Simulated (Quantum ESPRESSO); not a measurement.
# An H-terminated Ge(111) film of 4 planes: surface electronic structure, part 4 of 4

How far below the vacuum do the levels of an H-terminated Ge(111) film of 4 planes lie, and where along the normal do they sit?

Quantum ESPRESSO 7.5; DFT, PBEsol, plane waves, ultrasoft GBRV pseudopotentials, scalar-relativistic.

So far: The structure; Relaxing the atoms; Self-consistent run; Planar potential and vacuum level; Bands by layer.

**5. Bands by layer (continued)**

A(k,E), middle over k along the path and E. Zero: valence-band maximum.

Values in eV⁻¹, 12 rows by 16 columns, each cell a mean:
```
0.05 0.26 0.99 0.81 0.74 1.26 1.29 1.36 1.28 0.72 0.42 0.36 0.37 0.66 0.67 0.07
1.14 1.12 1.19 1.69 1.33 1.06 1.20 1.12 0.64 0.45 0.43 0.16 0.08 0.13 0.99 1.13
0.08 0.10 0.09 0.10 0.59 0.74 0.09 0.36 0.96 0.80 0.40 0.44 0.49 1.18 0.36 0.09
0.02 0.02 0.02 0.02 0.03 0.36 0.89 0.74 0.11 0.25 0.66 0.90 0.94 0.20 0.02 0.01
0.01 0.01 0.02 0.02 0.04 0.30 0.97 0.57 0.16 0.04 0.04 0.04 0.04 0.02 0.01 0.01
0.02 0.02 0.03 0.16 0.66 1.15 1.31 1.31 0.82 0.51 0.41 0.17 0.08 0.04 0.02 0.02
0.38 0.43 0.50 1.09 0.98 1.00 0.45 0.73 1.06 0.97 1.05 1.15 1.04 0.83 0.44 0.37
0.83 0.87 1.04 0.68 0.77 0.17 0.03 0.04 0.55 0.58 0.33 0.30 0.46 0.68 0.74 0.83
1.03 0.96 0.80 0.57 0.16 0.02 0.02 0.02 0.04 0.45 0.62 0.73 0.72 0.73 1.08 1.04
0.09 0.06 0.05 0.12 0.29 0.26 0.27 0.27 0.27 0.22 0.06 0.06 0.05 0.05 0.06 0.09
0.02 0.03 0.27 0.28 0.05 0.03 0.03 0.03 0.04 0.15 0.36 0.07 0.02 0.02 0.02 0.02
0.33 0.45 0.22 0.38 0.37 0.36 0.36 0.36 0.37 0.38 0.28 0.41 0.47 0.48 0.43 0.31
```
Columns: k along the path (Å⁻¹) from 0 to 2.48; rows upwards: E (eV) from -7.33 to 4.71.

Peaks of A(k,E) at the labelled points: for each region the eleven nearest the zero at most, each over 6 % of that point's highest, and the highest may be left out; weight and spread sum the levels within three half widths or 0.3 eV, so near peaks share levels. Peaks of the spectral function, the first 40 of 72 rows:

```
point  weight on  E (eV)  A (1/eV)  weight near the peak  rms spread of levels (eV)
    K      total   -4.09     7.938                     2                          0
    K      total   -3.15      8.03                     2                          0
    K      total   -2.23     4.032                     1                          0
    K      total    3.15     9.245                     3                      0.055
    K        top   -4.09     1.801                 0.453                          0
    K        top   -3.15     2.313                 0.577                          0
    K        top   -2.23     1.046                 0.259                          0
    K        top    3.15     2.605                 0.851                      0.055
    K     middle   -4.09     4.337                 1.095                          0
    K     middle   -3.15     3.403                 0.845                          0
    K     middle   -2.23      1.94                 0.482                          0
    K     middle    3.15     4.034                 1.297                      0.054
    Γ      total   -6.83     3.959                     1                          0
    Γ      total   -4.89     3.941                     1                          0
    Γ      total   -1.61     4.037                     1                          0
    Γ      total   -0.71     8.073                     2                          0
    Γ      total    0.01     8.109                     2                          0
    Γ      total    0.73     4.288                     1                          0
    Γ      total    1.07      4.26                     1                          0
    Γ      total    3.19      4.57                     1                          0
    Γ      total    3.51     8.466                     2                          0
    Γ      total    4.09     9.133                     3                      0.071
    Γ      total    4.59     4.294                     1                          0
    Γ        top   -4.89     1.409                 0.358                          0
    Γ        top   -1.61     1.126                 0.281                          0
    Γ        top   -0.71     1.475                 0.362                          0
    Γ        top    0.01     1.983                 0.491                          0
    Γ        top    0.73     0.924                 0.214                          0
    Γ        top    1.07     0.987                 0.232                          0
    Γ        top    3.19     1.536                 0.349                          0
    Γ        top    3.51     2.115                 0.492                          0
    Γ        top    3.95      1.83                 0.749                      0.075
    Γ        top    4.09     2.012                 0.749                      0.075
    Γ        top    4.59     1.472                 0.351                          0
    Γ     middle   -6.83     1.529                 0.386                          0
    Γ     middle   -4.89     1.122                 0.284                          0
    Γ     middle   -1.61     1.784                 0.438                          0
    Γ     middle   -0.71     5.123                 1.275                          0
    Γ     middle    0.01     4.142                 1.018                          0
    Γ     middle    0.73     2.438                 0.573                          0
```

States with weight above 0.08 nearest the zero at K of the zone, within the window kept, -7.6 to 4.7 eV (levels that the program groups as degenerate share a row):

```
E (eV)  weight, total  weight, top  weight, middle
 -7.41           1.00         0.21            0.58
 -4.09           2.00         0.45            1.09
 -3.15           2.00         0.58            0.84
 -2.23           1.00         0.26            0.48
  3.04           1.00         0.29            0.42
  3.16           2.00         0.56            0.88
```

States with weight above 0.08 nearest the zero at Γ of the zone, within the window kept, -7.6 to 4.7 eV (levels that the program groups as degenerate share a row):

```
E (eV)  weight, total  weight, top  weight, middle
 -1.61           1.00         0.28            0.44
 -0.72           2.00         0.36            1.27
  0.00           2.00         0.49            1.02
  0.72           1.00         0.21            0.57
  1.06           1.00         0.23            0.54
  3.19           1.00         0.35            0.29
  3.51           2.00         0.49            1.02
  3.94           1.00         0.34            0.06
  4.09           2.00         0.41            1.18
  4.59           1.00         0.35            0.12
```

States with weight above 0.08 nearest the zero at M of the zone, within the window kept, -7.6 to 4.7 eV (levels that the program groups as degenerate share a row):

```
E (eV)  weight, total  weight, top  weight, middle
 -7.21           1.00         0.22            0.55
 -4.09           1.00         0.29            0.42
 -3.54           1.00         0.29            0.41
 -2.35           1.00         0.19            0.63
 -2.16           1.00         0.27            0.47
 -1.49           1.00         0.25            0.51
  1.39           1.00         0.20            0.60
  1.55           1.00         0.25            0.49
  2.42           1.00         0.28            0.44
  3.98           1.00         0.31            0.38
```

**6. Summary of results**

| Property | Result |
| --- | --- |
| ionisation potential | 4.56 eV |
| electron affinity (Kohn–Sham) | 3.84 eV |

What this shows: The valence top of an H-terminated Ge(111) film of 4 planes lies 4.56 eV below the vacuum and the lowest empty level 3.84 eV. The gap on the path is direct at Γ. No level with weight over 0.3 between −3.0 and 3.0 eV at the labelled points has over 36 % of its weight in the top region and under 6 % in the middle, the test used here for a surface state; levels near these limits can still be surface states of a thicker slab. The slab's own atoms span 4.0 Å, so bulk bands appear as a few quantum-well levels, and states of the two faces can mix. The affinity uses the Kohn–Sham gap, which is too small, so the true affinity is lower and the true ionisation potential usually higher.

Wall times in the study that this comes from, which may hold more runs than are used here (PBEsol, Ge2H, 6 atoms, cutoff 544.2 eV), on shared hosts:

| program | run | k-mesh | hardware | wall time |
| --- | --- | --- | --- | --- |
| Quantum ESPRESSO's pw.x | relaxation of atoms | 6×6×1 | 4 MPI ranks of Intel Xeon Platinum 8488C (Sapphire Rapids) | 1.9 min |
| Quantum ESPRESSO's pw.x | SCF | 6×6×1 | 4 MPI ranks of Intel Xeon Platinum 8488C (Sapphire Rapids) | 24 s |
| Quantum ESPRESSO's pp.x and average.x | post-processing | 6×6×1 | 1 thread of Intel Xeon Platinum 8488C (Sapphire Rapids) | 3.6 s |
| Quantum ESPRESSO's pw.x | bands at fixed density | – | 4 MPI ranks of Intel Xeon Platinum 8488C (Sapphire Rapids) | 43 s |

Each time is that of one step. Some steps read the files of earlier runs, which need not all be listed here.

[Logs are printed without paths, hosts, clocks, repeated set-up lines and the standing remarks that a program may print on its own settings, such as how far it seeks lower states.]

[Hosts, paths, dates, database ids (printed as entryN), source tags and the programs' standing remarks are cut or masked in the printed files.]

[Maps of the electrostatic potential energy from the unnamed code leave out the sawtooth potential of an applied field or a dipole correction, so their vacuum need not be flat; work functions include it.]
